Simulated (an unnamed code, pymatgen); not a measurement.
# Cd₃Cu: calculated diffraction lines

Space group Fm-3m (no. 225), a = 6.7350 Å.

| site | atom | x | y | z |
| --- | --- | --- | --- | --- |
| 4b | Cd | 1/2 | 0 | 0 |
| 8c | Cd | 1/4 | 1/4 | 3/4 |
| 4a | Cu | 0 | 0 | 0 |

A made-up structure: cell and coordinates come from a PBE relaxation of a made-up starting structure.

Give the powder pattern for Ag Kα (mean) X-rays, λ = 0.560885 Å, 2θ from 2° to 35° (all lines; isotropic B of 0.38 Å² (Cd) and 0.33 Å² (Cu)).

```csv
2θ (°),d (Å),I,hkl
8.272,3.8885,2.8,111
9.554,3.3675,1.5,200
13.527,2.3812,100.0,220
15.876,2.0307,1.5,311
16.587,1.9442,0.5,222
19.176,1.6838,17.9,400
20.915,1.5451,0.7,331
21.464,1.5060,0.6,420
23.541,1.3748,36.4,422
24.991,1.2962,0.5,"511, 333"
27.248,1.1906,10.9,440
28.522,1.1384,0.5,531
28.936,1.1225,0.3,"442, 600"
30.538,1.0649,14.4,620
31.692,1.0271,0.2,533
32.068,1.0153,0.2,622
33.535,0.9721,3.4,444
34.599,0.9431,0.3,"551, 711"
34.947,0.9340,0.1,640
```

The strongest lines are 220 at 13.53°, 422 at 23.54° and 400 at 19.18°. These are simulated lines (pymatgen; kinematic powder X-ray diffraction, neutral independent atoms without anomalous dispersion, Lorentz-polarisation factor of an unpolarised beam without monochromator).

Intensity goes as |F|² × multiplicity × Lorentz-polarisation factor, with F = Σ f exp(−B s²) × Σ exp 2πi(hx + ky + lz) over the elements, s = sin θ/λ (f in electrons):

| hkl | s (Å⁻¹) | Cd: f·T × phase sum | Cu: f·T × phase sum | abs F | m | LP | I |
| --- | --- | --- | --- | --- | --- | --- | --- |
| 220 | 0.210 | 37.72 × (12.00) | 22.85 × (4.00) | 544.0 | 12 | 141.2 | 100.0 |
| 620 | 0.470 | 23.82 × (12.00) | 13.55 × (4.00) | 340.1 | 24 | 26.0 | 14.4 |
| 422 | 0.364 | 28.58 × (12.00) | 16.91 × (4.00) | 410.6 | 24 | 45.2 | 36.4 |

For 220, |F| is 100 % of what all atoms in phase would give; for 620 it is 100 %.

Measured cost of the runs behind these results (Cd3Cu), all on 4 threads of Arm Neoverse V2, shared host:

| program | run | level | atoms | k-mesh | cutoff | wall time |
| --- | --- | --- | --- | --- | --- | --- |
| pymatgen | X-ray powder pattern | – | – | – | – | 1.2 s |
| unnamed code | cell relaxation | PBE, spin-polarised | 4 | 7×7×7 | 420 eV | 7.3 s |

[Logs are printed without paths, hosts, clocks, repeated set-up lines and the standing remarks that a program may print on its own settings, such as how far it seeks lower states.]

[A formula made up here can match a known compound.]
